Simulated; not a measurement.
**Simulated STM of Ti(0001)-c(4x2)-Cl, hcp site**

Aim: Tersoff-Hamann images and vacuum spectra of Ti(0001)-c(4x2)-Cl, hcp site.

Calculated with an electronic-structure code; plane-wave DFT, LDA, built-in PAW, in the first sound run; inputs show where later runs differ.

Report form: the programs' logs are mostly left out.

**1. Set-up**

The cell holds 17 atoms: 16 Ti and 1 Cl. Cell: a = 5.900 Å, b = 5.110 Å, c = 26.086 Å, α = 90.0°, β = 90.0°, γ = 90.0°. Vacuum lies along c.

**2. Relaxing the slab**

The structure is relaxed first, because levels and dipoles at a surface follow the positions of the outer atoms.

File input.yaml:

```yaml
crystal:
  lattice:
    - [5.9, 0.0, 0.0]
    - [0.0, 5.1095498823, 0.0]
    - [0.0, 0.0, 26.0855749784]
  atoms:
    - { symbol: Ti, position: [0.0, 0.33333333, 0.3258505901] }
    - { symbol: Ti, position: [0.25, 0.83333333, 0.3258505901] }
    - { symbol: Ti, position: [0.5, 0.33333333, 0.3258505901] }
    - { symbol: Ti, position: [0.75, 0.83333333, 0.3258505901] }
    - { symbol: Ti, position: [0.0, 0.0, 0.4156435121] }
    - { symbol: Ti, position: [0.25, 0.5, 0.4156435121] }
    - { symbol: Ti, position: [0.5, 0.0, 0.4156435121] }
    - { symbol: Ti, position: [0.75, 0.5, 0.4156435121] }
    - { symbol: Ti, position: [0.0, 0.33333333, 0.5054364342] }
    - { symbol: Ti, position: [0.25, 0.83333333, 0.5054364342] }
    - { symbol: Ti, position: [0.5, 0.33333333, 0.5054364342] }
    - { symbol: Ti, position: [0.75, 0.83333333, 0.5054364342] }
    - { symbol: Ti, position: [0.0, 0.0, 0.5952293562] }
    - { symbol: Ti, position: [0.25, 0.5, 0.5952293562] }
    - { symbol: Ti, position: [0.5, 0.0, 0.5952293562] }
    - { symbol: Ti, position: [0.75, 0.5, 0.5952293562] }
    - { symbol: Cl, position: [0.5, 0.3333333333, 0.6741494099] }
kpoints:
  mp_grid: { grid: [5, 6, 1] }
hamiltonian:
  xc: lda
scf:
  occupations: { method: fermi_dirac, width: 0.1 }
  convergence: { dr2_threshold: 1.0e-08 }
efield:
  axis: 3
  dipole_correction: true
  ramp_position: 0.97
  ramp_width: 0.06
relax:
  f_tol: 0.015
  max_steps: 90
  constraints: [{ sites: [0, 1, 2, 3, 4, 5, 6, 7] }]
output:
  write_potential: true
  write_density: true
  volumetric_format: npy
```

On the command line:

```
$ dft run input.yaml --threads 4 --pin off --max-ram 6144MiB --backend cpu --events-out ev --progress --plain --runs-dir out
```

Run time: 4.1 min. Hardware: 4 threads of Arm Neoverse V2, shared host; peak memory 2.3 GiB; 15 min of CPU time.

This run has no spin polarisation although its electron count is odd.

The steps of the relaxation:

| step | energy less that of the first step (eV) | largest force component (eV/Å) |
| --- | --- | --- |
| 1 | 0.0000 | 1.7709 |
| 2 | -0.5279 | 1.1079 |
| 3 | -0.7729 | 0.3438 |
| 4 | -0.8844 | 0.0835 |
| 5 | -0.8888 | 0.0490 |
| 6 | -0.8923 | 0.0632 |
| 7 | -0.8935 | 0.0309 |
| 8 | -0.8938 | 0.0059 |

The run keeps the 2 symmetry operations that it works with, so distortions that break them were not tested.

The atoms that moved most (Å):

| atom | dx | dy | dz | length |
| --- | --- | --- | --- | --- |
| Cl17 | 0.000 | -0.061 | -0.586 | 0.589 |
| Ti13 | 0.000 | -0.086 | -0.443 | 0.452 |
| Ti15 | 0.000 | -0.021 | -0.294 | 0.294 |
| Ti14 | 0.024 | 0.102 | -0.240 | 0.262 |
| Ti16 | -0.024 | 0.102 | -0.240 | 0.262 |
| Ti10 | 0.042 | -0.024 | -0.127 | 0.136 |
| Ti12 | -0.042 | -0.024 | -0.127 | 0.136 |
| Ti9 | 0.000 | 0.034 | -0.026 | 0.042 |

The relaxed structure:

```cif
data_structure
_symmetry_space_group_name_H-M 'P 1'
_symmetry_Int_Tables_number 1
_cell_length_a 5.9000
_cell_length_b 5.1095
_cell_length_c 26.0856
_cell_angle_alpha 90.000
_cell_angle_beta 90.000
_cell_angle_gamma 90.000
_cell_volume 786.38
loop_
_atom_site_label
_atom_site_type_symbol
_atom_site_fract_x
_atom_site_fract_y
_atom_site_fract_z
_atom_site_occupancy
Ti1 Ti 0.00000 0.33333 0.32585 1
Ti2 Ti 0.25000 0.83333 0.32585 1
Ti3 Ti 0.50000 0.33333 0.32585 1
Ti4 Ti 0.75000 0.83333 0.32585 1
Ti5 Ti 0.00000 0.00000 0.41564 1
Ti6 Ti 0.25000 0.50000 0.41564 1
Ti7 Ti 0.50000 0.00000 0.41564 1
Ti8 Ti 0.75000 0.50000 0.41564 1
Ti9 Ti 0.00000 0.33993 0.50445 1
Ti10 Ti 0.25718 0.82871 0.50057 1
Ti11 Ti 0.50000 0.32778 0.50458 1
Ti12 Ti 0.74282 0.82871 0.50057 1
Ti13 Ti 0.00000 0.98326 0.57823 1
Ti14 Ti 0.25406 0.51997 0.58604 1
Ti15 Ti 0.50000 0.99596 0.58398 1
Ti16 Ti 0.74594 0.51997 0.58604 1
Cl17 Cl 0.50000 0.32137 0.65169 1
```

This step gave:

```
energy at zero smearing        : -40243.3163 eV
work function, upper face      : 4.278 eV
work function, lower face      : 4.608 eV
dipole along the normal        : 0.05486 e·Å
step between the vacuum levels : -0.3293 eV
```

The relaxation took 8 steps and lowered the energy by 0.89 eV; the largest force on the free atoms ends at 0.0059 eV/Å.

The work function of the upper face is 4.28 eV.

**3. Band densities for the images**

This step: plane-wave DFT, LDA, built-in PAW; Tersoff-Hamann images.

In the Tersoff-Hamann model the current follows the density of the states between the Fermi level and the bias, at the tip's place. That density is a faint tail, so the mesh is dense, empty bands are added and converged tightly, and narrow windows give the spectrum.

File input.yaml:

```yaml
crystal:
  lattice:
    - [5.9, 0.0, 0.0]
    - [0.0, 5.1095498823, 0.0]
    - [0.0, 0.0, 26.0855749784]
  atoms:
    - { symbol: Ti, position: [0.0, 0.33333333, 0.3258505901] }
    - { symbol: Ti, position: [0.25, 0.83333333, 0.3258505901] }
    - { symbol: Ti, position: [0.5, 0.33333333, 0.3258505901] }
    - { symbol: Ti, position: [0.75, 0.83333333, 0.3258505901] }
    - { symbol: Ti, position: [0.0, 0.0, 0.4156435121] }
    - { symbol: Ti, position: [0.25, 0.5, 0.4156435121] }
    - { symbol: Ti, position: [0.5, 0.0, 0.4156435121] }
    - { symbol: Ti, position: [0.75, 0.5, 0.4156435121] }
    - { symbol: Ti, position: [0.0, 0.3399256549, 0.5044492978] }
    - { symbol: Ti, position: [0.2571790173, 0.8287094498, 0.5005689814] }
    - { symbol: Ti, position: [0.5, 0.3277812667, 0.5045835378] }
    - { symbol: Ti, position: [0.7428209827, 0.8287094498, 0.5005689814] }
    - { symbol: Ti, position: [0.0, -0.0167430632, 0.5782301742] }
    - { symbol: Ti, position: [0.2540609272, 0.5199667854, 0.5860446792] }
    - { symbol: Ti, position: [0.5, -0.0040387122, 0.5839755252] }
    - { symbol: Ti, position: [0.7459390728, 0.5199667854, 0.5860446792] }
    - { symbol: Cl, position: [0.5, 0.3213668472, 0.651686852] }
kpoints:
  mp_grid: { grid: [10, 12, 1] }
hamiltonian:
  xc: lda
scf:
  occupations: { method: fermi_dirac, width: 0.05 }
  convergence: { dr2_threshold: 1.0e-09 }
  n_extra_bands: 33
efield:
  axis: 3
  dipole_correction: true
  ramp_position: 0.97
  ramp_width: 0.06
output:
  band_densities:
    - { e_range: [-0.05, 0] }
    - { e_range: [-0.4, 0] }
    - { e_range: [-1.2, 0] }
    - { e_range: [0, 0.05] }
    - { e_range: [0, 0.4] }
    - { e_range: [0, 1.2] }
    - { e_range: [-2.0, -1.8] }
    - { e_range: [-1.8, -1.6] }
    - { e_range: [-1.6, -1.4] }
    - { e_range: [-1.4, -1.2] }
    - { e_range: [-1.2, -1.0] }
    - { e_range: [-1.0, -0.8] }
    - { e_range: [-0.8, -0.6] }
    - { e_range: [-0.6, -0.4] }
    - { e_range: [-0.4, -0.2] }
    - { e_range: [-0.2, 0.0] }
    - { e_range: [0.0, 0.2] }
    - { e_range: [0.2, 0.4] }
    - { e_range: [0.4, 0.6] }
    - { e_range: [0.6, 0.8] }
    - { e_range: [0.8, 1.0] }
    - { e_range: [1.0, 1.2] }
    - { e_range: [1.2, 1.4] }
    - { e_range: [1.4, 1.6] }
    - { e_range: [1.6, 1.8] }
    - { e_range: [1.8, 2.0] }
  band_residual_tolerance: 0.0001
  dos: { projected: true, e_range: [-5, 4] }
  write_potential: true
  write_density: true
  volumetric_format: npy
```

Elapsed: 6.6 min, on 4 threads; peak memory 5.4 GiB; 26 min of CPU time.

Numbers from this step:

```
energy at zero smearing        : -40243.3098 eV
work function, upper face      : 4.276 eV
work function, lower face      : 4.647 eV
dipole along the normal        : 0.06183 e·Å
decay constant at -0.05 V      : 1.159 Å⁻¹
decay constant at -0.4 V       : 1.170 Å⁻¹
decay constant at -1.2 V       : 1.211 Å⁻¹
decay constant at +0.05 V      : 1.109 Å⁻¹
decay constant at +0.4 V       : 1.145 Å⁻¹
decay constant at +1.2 V       : 1.086 Å⁻¹
step between the vacuum levels : -0.3711 eV
```

Tip height over the top atom over a1 and a2. Constant current at the density 1.933e-08 e/Å^3, sample bias +0.05 V.

Ten even steps from '0' (4.72 Å) to '9' (5.14 Å):
```
88887766655566677888
99988777666667778899
99998877766677788999
99998877666667788999
99998877666667788999
99998876655566788999
99998766554556678999
99988765443445678899
99887654322234567889
88876543211123456788
88776542100012456778
77765432100012345677
77765432000002345677
77665432100012345667
77665432211122345667
77766543322233456677
77776654444444566777
88877665555555667788
```
Columns: a1 from 0 to 0.95; rows upwards: a2 from 0 to 0.944.

Tip height over the top atom over a1 and a2. Constant current at the density 1.136e-05 e/Å^3, sample bias +0.4 V.

Values in Å, 12 rows by 16 columns, each cell a mean:
```
3.09 3.08 3.07 3.05 3.02 3.01 3.00 3.00 3.00 3.00 3.00 3.01 3.03 3.05 3.07 3.09
3.12 3.11 3.10 3.08 3.05 3.03 3.01 3.00 2.99 3.00 3.01 3.03 3.06 3.08 3.10 3.11
3.14 3.13 3.12 3.10 3.06 3.03 2.99 2.96 2.95 2.96 2.99 3.03 3.07 3.10 3.12 3.13
3.14 3.13 3.12 3.09 3.05 3.00 2.95 2.90 2.89 2.91 2.96 3.01 3.06 3.10 3.12 3.14
3.13 3.12 3.10 3.07 3.02 2.97 2.91 2.86 2.83 2.86 2.92 2.98 3.04 3.08 3.11 3.13
3.12 3.11 3.08 3.05 3.00 2.95 2.90 2.87 2.85 2.87 2.91 2.96 3.01 3.05 3.09 3.11
3.09 3.07 3.04 3.00 2.96 2.93 2.91 2.91 2.91 2.91 2.92 2.93 2.97 3.01 3.05 3.08
3.06 3.04 3.01 2.96 2.91 2.90 2.91 2.94 2.94 2.93 2.91 2.90 2.92 2.97 3.02 3.05
3.03 3.01 2.97 2.91 2.85 2.86 2.90 2.94 2.96 2.93 2.89 2.85 2.87 2.92 2.98 3.02
3.02 3.00 2.96 2.90 2.84 2.85 2.89 2.94 2.96 2.93 2.88 2.84 2.85 2.91 2.97 3.01
3.03 3.01 2.98 2.93 2.89 2.89 2.92 2.95 2.97 2.95 2.91 2.89 2.90 2.94 2.99 3.02
3.05 3.04 3.02 2.99 2.96 2.95 2.96 2.98 2.98 2.98 2.96 2.95 2.96 2.99 3.02 3.05
```
Columns: a1 from 0 to 0.95; rows upwards: a2 from 0 to 0.944.

Tip height over the top atom over a1 and a2. Constant current at the density 9.092e-08 e/Å^3, sample bias -0.4 V.

Ten even steps from '_' (4.65 Å) to '@' (5.18 Å):
```
@@%%%%%%##****++==========++****##%%%%%%
@@@@@@%%%%##****++++==++++****##%%%%@@@@
@@@@@@%%%%####**++++++++++**####%%%%@@@@
@@@@@@@@%%####**++++++++++**####%%@@@@@@
@@@@@@@@%%####**++++++++++**####%%@@@@@@
@@@@@@@@%%##**++++======++++**##%%@@@@@@
@@@@@@%%%%##**++====--====++**##%%%%@@@@
@@@@@@%%##**++==----------==++**##%%@@@@
@@@@%%%%##**++==--::::::--==++**##%%%%@@
%%%%%%##**++==--::......::--==++**##%%%%
%%%%%%##**++==::..______..::==++**##%%%%
%%%%##****==--::..______..::--==****##%%
######**++==--::__________::--==++**####
######**++==--::..______..::--==++**####
######**++==--::....__....::--==++**####
######****++==--::......::--==++****####
%%%%####**++====--::::::--====++**####%%
%%%%%%####**++====------====++**####%%%%
```
Columns: a1 from 0 to 0.95; rows upwards: a2 from 0 to 0.944.

Tip height over the top atom over a1 and a2. Constant current at the density 1.579e-05 e/Å^3, sample bias -1.2 V.

Values in Å, 12 rows by 16 columns, each cell a mean:
```
3.11 3.10 3.08 3.04 2.99 2.95 2.91 2.89 2.88 2.89 2.92 2.95 3.00 3.05 3.08 3.10
3.16 3.15 3.12 3.09 3.04 2.99 2.94 2.91 2.90 2.92 2.95 3.00 3.05 3.10 3.13 3.15
3.20 3.19 3.16 3.12 3.06 3.00 2.94 2.90 2.88 2.90 2.95 3.01 3.08 3.13 3.17 3.19
3.21 3.20 3.17 3.12 3.05 2.98 2.92 2.86 2.84 2.87 2.93 3.00 3.07 3.13 3.17 3.20
3.20 3.18 3.15 3.10 3.02 2.95 2.89 2.85 2.84 2.86 2.90 2.96 3.05 3.11 3.16 3.19
3.17 3.15 3.12 3.06 2.99 2.94 2.92 2.91 2.91 2.91 2.92 2.95 3.01 3.07 3.12 3.16
3.11 3.09 3.06 3.00 2.95 2.94 2.97 3.00 3.02 3.00 2.96 2.94 2.96 3.01 3.06 3.10
3.06 3.04 3.00 2.94 2.90 2.93 2.99 3.04 3.06 3.03 2.98 2.92 2.91 2.95 3.01 3.04
3.00 2.98 2.93 2.87 2.84 2.88 2.95 3.01 3.03 3.00 2.94 2.86 2.84 2.88 2.94 2.98
2.98 2.96 2.91 2.85 2.80 2.82 2.89 2.95 2.97 2.94 2.88 2.81 2.80 2.86 2.92 2.96
3.00 2.98 2.94 2.89 2.83 2.81 2.83 2.86 2.88 2.86 2.83 2.81 2.84 2.90 2.95 2.99
3.04 3.03 3.00 2.96 2.90 2.86 2.85 2.85 2.85 2.85 2.85 2.87 2.92 2.96 3.01 3.03
```
Columns: a1 from 0 to 0.95; rows upwards: a2 from 0 to 0.944.

Density over a1 and a2. Constant height 5 Å over the top atom, sample bias -0.05 V.

Values in units of 1e-8 e/Å³, 12 rows by 16 columns, each cell a mean:
```
1.8 1.7 1.7 1.6 1.5 1.4 1.3 1.3 1.3 1.3 1.3 1.4 1.5 1.6 1.7 1.8
1.9 1.8 1.8 1.7 1.6 1.5 1.4 1.3 1.3 1.4 1.4 1.5 1.6 1.7 1.8 1.9
2.0 2.0 1.9 1.8 1.6 1.5 1.4 1.3 1.3 1.3 1.4 1.5 1.7 1.8 1.9 2.0
2.0 2.0 1.9 1.8 1.6 1.5 1.3 1.3 1.2 1.3 1.4 1.5 1.7 1.8 1.9 2.0
2.0 2.0 1.9 1.7 1.5 1.4 1.2 1.1 1.1 1.2 1.3 1.4 1.6 1.8 1.9 2.0
2.0 1.9 1.8 1.7 1.5 1.3 1.1 1.0 1.0 1.1 1.2 1.3 1.5 1.7 1.9 2.0
1.9 1.8 1.7 1.6 1.3 1.2 1.0 1.0 0.9 1.0 1.1 1.2 1.4 1.6 1.7 1.8
1.8 1.7 1.6 1.5 1.3 1.1 1.0 0.9 0.9 0.9 1.0 1.1 1.3 1.5 1.6 1.7
1.7 1.6 1.5 1.4 1.2 1.1 1.0 0.9 0.9 0.9 1.0 1.1 1.2 1.4 1.5 1.6
1.6 1.6 1.5 1.4 1.2 1.1 1.0 1.0 0.9 1.0 1.0 1.1 1.2 1.4 1.5 1.6
1.6 1.6 1.5 1.4 1.3 1.2 1.1 1.1 1.1 1.1 1.1 1.2 1.3 1.4 1.5 1.6
1.7 1.6 1.6 1.5 1.4 1.3 1.2 1.2 1.2 1.2 1.2 1.3 1.4 1.5 1.6 1.6
```
Columns: a1 from 0 to 0.95; rows upwards: a2 from 0 to 0.944.

Table of local density of states 4 A over the top atom by energy, zero at the Fermi level; values in e/(Å³ eV):

| energy (eV) | mean over the cell | over Cl (atom 17) | over Ti (atom 13) |
| --- | --- | --- | --- |
| -1.90 | 3.1e-7 | 9.6e-7 | 9.5e-8 |
| -1.70 | 4.4e-7 | 1.5e-6 | 9.5e-8 |
| -1.50 | 5.9e-7 | 2.2e-6 | 9.6e-8 |
| -1.30 | 3.0e-7 | 9.7e-7 | 8.2e-8 |
| -1.10 | 3.0e-7 | 8.8e-7 | 1.4e-7 |
| -0.90 | 4.0e-7 | 5.4e-7 | 4.9e-7 |
| -0.70 | 5.9e-7 | 1.1e-6 | 5.8e-7 |
| -0.50 | 9.1e-7 | 8.2e-7 | 9.1e-7 |
| -0.30 | 2.7e-6 | 9.1e-7 | 3.8e-6 |
| -0.10 | 1.9e-6 | 1.0e-6 | 2.4e-6 |
| -0.03 | 2.9e-6 | 1.5e-6 | 3.4e-6 |
| 0.03 | 3.5e-6 | 1.4e-6 | 4.2e-6 |
| 0.10 | 2.4e-6 | 1.0e-6 | 3.1e-6 |
| 0.30 | 3.2e-6 | 2.9e-6 | 3.6e-6 |
| 0.50 | 2.4e-6 | 1.6e-6 | 2.5e-6 |
| 0.70 | 4.1e-6 | 1.7e-6 | 4.8e-6 |
| 0.90 | 4.7e-6 | 2.9e-6 | 4.9e-6 |
| 1.10 | 6.1e-6 | 3.3e-6 | 8.2e-6 |
| 1.30 | 4.4e-6 | 5.2e-6 | 4.1e-6 |
| 1.50 | 2.7e-6 | 4.3e-6 | 2.0e-6 |
| 1.70 | 8.6e-6 | 1.4e-5 | 9.1e-6 |

States from 0 to 0.05 eV. The planar mean of the window's density by height over the top atom:

| height over the top atom (Å) | planar mean of the window's density (e/Å³) |
| --- | --- |
| 1.50 | 5.3e-5 |
| 1.75 | 2.9e-5 |
| 2.00 | 1.6e-5 |
| 2.25 | 9.0e-6 |
| 2.50 | 5.1e-6 |
| 2.75 | 2.9e-6 |
| 3.00 | 1.6e-6 |
| 3.25 | 9.3e-7 |
| 3.50 | 5.3e-7 |
| 3.75 | 3.1e-7 |
| 4.00 | 1.8e-7 |
| 4.25 | 1.0e-7 |
| 4.50 | 5.8e-8 |
| 4.75 | 3.4e-8 |
| 5.00 | 1.9e-8 |
| 5.25 | 1.1e-8 |
| 5.50 | 6.4e-9 |
| 5.75 | 3.7e-9 |
| 6.00 | 2.1e-9 |
| 6.25 | 1.2e-9 |
| 6.50 | 6.7e-10 |
| 6.75 | 3.6e-10 |
| 7.00 | 1.9e-10 |
| 7.25 | 9.1e-11 |

Projected DOS per atom over height of the atomic layer and energy from the Fermi level. Layers: Ti4 Ti4 Ti4 Ti4 Cl from below.

Ten even steps from '0' (0.02 states/eV) to '9' (2.97 states/eV), each cell a mean:
```
54340
66540
56770
76670
95570
95460
73250
44240
66560
42340
23430
34540
23430
13320
11210
11100
00000
00000
00000
00000
00000
00000
```
Columns: height of the atomic layer (Å) from 8.5 to 17.0 (not evenly spaced); rows upwards: energy from the Fermi level (eV) from -4.97 to 1.75.

Band density in the ca plane at fractional y = 0.321, with atoms of Ti and Cl within 0.2 Å of it.

Ten steps, logarithmic in the rise over the least value, from '0' (0.000 Å⁻³) to '9' (0.079 Å⁻³), each cell a mean:
```
79964322234457775333444321100000000000000000
67753322233345554333444321100000000000000000
55433333333333233333444321000000000000000000
44333344333222222233444321000000000000000000
44333333333332222233333221100000000000000000
56543222344333333333321122100000000000000000
78863222344445664333210133210000000000000000
89974222334457775333210113310000000000000000
79964222334456774333210123310000000000000000
67653222344444443333211123210000000000000000
54433333343333222233332222100000000000000000
44333344333322122233443321000000000000000000
54333333333332222233444321000000000000000000
56543332333334343333444321100000000000000000
78864322233456665333444321100000000000000000
89974322234457875333444321100000000000000000
```
Columns run along c (16.0 Å, from fractional 0.31 to 0.93 of the cell), rows up along a (5.9 Å). Atoms in or near the plane, at fractional coordinates: Ti at (0.33, 0.00), Ti at (0.33, 0.50), Ti at (0.50, 0.00), Ti at (0.50, 0.50), Cl at (0.65, 0.50).

Band density in the ca plane at fractional y = 0.321, with atoms of Ti and Cl within 0.2 Å of it.

Values in Å⁻³, 9 rows by 16 columns, each cell a mean:
```
0.19 0.05 0.01 0.02 0.05 0.09 0.02 0.02 0.02 0.00 0.00 0.00 0.00 0.00 0.00 0.00
0.04 0.02 0.02 0.02 0.02 0.01 0.02 0.03 0.02 0.00 0.00 0.00 0.00 0.00 0.00 0.00
0.03 0.02 0.02 0.02 0.01 0.01 0.02 0.02 0.01 0.00 0.00 0.00 0.00 0.00 0.00 0.00
0.15 0.04 0.01 0.02 0.03 0.06 0.02 0.01 0.01 0.01 0.00 0.00 0.00 0.00 0.00 0.00
0.29 0.06 0.01 0.02 0.05 0.13 0.02 0.01 0.00 0.02 0.00 0.00 0.00 0.00 0.00 0.00
0.09 0.03 0.01 0.02 0.02 0.03 0.02 0.01 0.01 0.01 0.00 0.00 0.00 0.00 0.00 0.00
0.03 0.02 0.02 0.02 0.01 0.01 0.02 0.03 0.01 0.00 0.00 0.00 0.00 0.00 0.00 0.00
0.06 0.02 0.01 0.02 0.02 0.02 0.02 0.03 0.02 0.00 0.00 0.00 0.00 0.00 0.00 0.00
0.26 0.06 0.01 0.02 0.06 0.13 0.02 0.02 0.02 0.00 0.00 0.00 0.00 0.00 0.00 0.00
```
Columns run along c (16.0 Å, from fractional 0.31 to 0.93 of the cell), rows up along a (5.9 Å). Atoms in or near the plane, at fractional coordinates: Ti at (0.33, 0.00), Ti at (0.33, 0.50), Ti at (0.50, 0.00), Ti at (0.50, 0.50), Cl at (0.65, 0.50).

Band density in the ca plane at fractional y = 0.321, with atoms of Ti and Cl within 0.2 Å of it.

Ten steps, logarithmic in the rise over the least value, from '0' (0.00 × 1e-1 Å⁻³) to '9' (9.78 × 1e-1 Å⁻³), each cell a mean:
```
89875555544458875444433221000000000000000000
67654445444446654444433211000000000000000000
55444444443344444334443211000000000000000000
44433344443333444334443210000000000000000000
44443344443334444344432111000000000000000000
56544444444445554444321122100000000000000000
78865555544457875444321223310000000000000000
89975555544458986444321113321000000000000000
89875555544457875444321123320000000000000000
67654445544446654444321122210000000000000000
55444444444344444444432111100000000000000000
44433344443333444334443210000000000000000000
44443344443333444334443210000000000000000000
56544444444445554444433211000000000000000000
78865555544457875444433221000000000000000000
89975555544468986444433221000000000000000000
```
Columns run along c (16.0 Å, from fractional 0.31 to 0.93 of the cell), rows up along a (5.9 Å). Atoms in or near the plane, at fractional coordinates: Ti at (0.33, 0.00), Ti at (0.33, 0.50), Ti at (0.50, 0.00), Ti at (0.50, 0.50), Cl at (0.65, 0.50).

By hand: a state at energy E under a flat barrier decays with κ = 0.512 √(barrier in eV) Å⁻¹. For the window at +0.05 V the mean barrier is 4.28 − (+0.03) = 4.25 eV, so κ = 1.06 Å⁻¹ for states at the zone centre; the fit gives 1.11 Å⁻¹. It is larger, as for states with momentum along the surface, which decay faster.

Over the biases and setpoints the corrugation runs from 0.28 to 0.67 Å.

(Part 1 of 2 ends here.)

[Logs are printed without paths, hosts, clocks, repeated set-up lines and the standing remarks that a program may print on its own settings, such as how far it seeks lower states.]

[Hosts, paths, dates, database ids (printed as entryN), source tags and the programs' standing remarks are cut or masked in the printed files.]
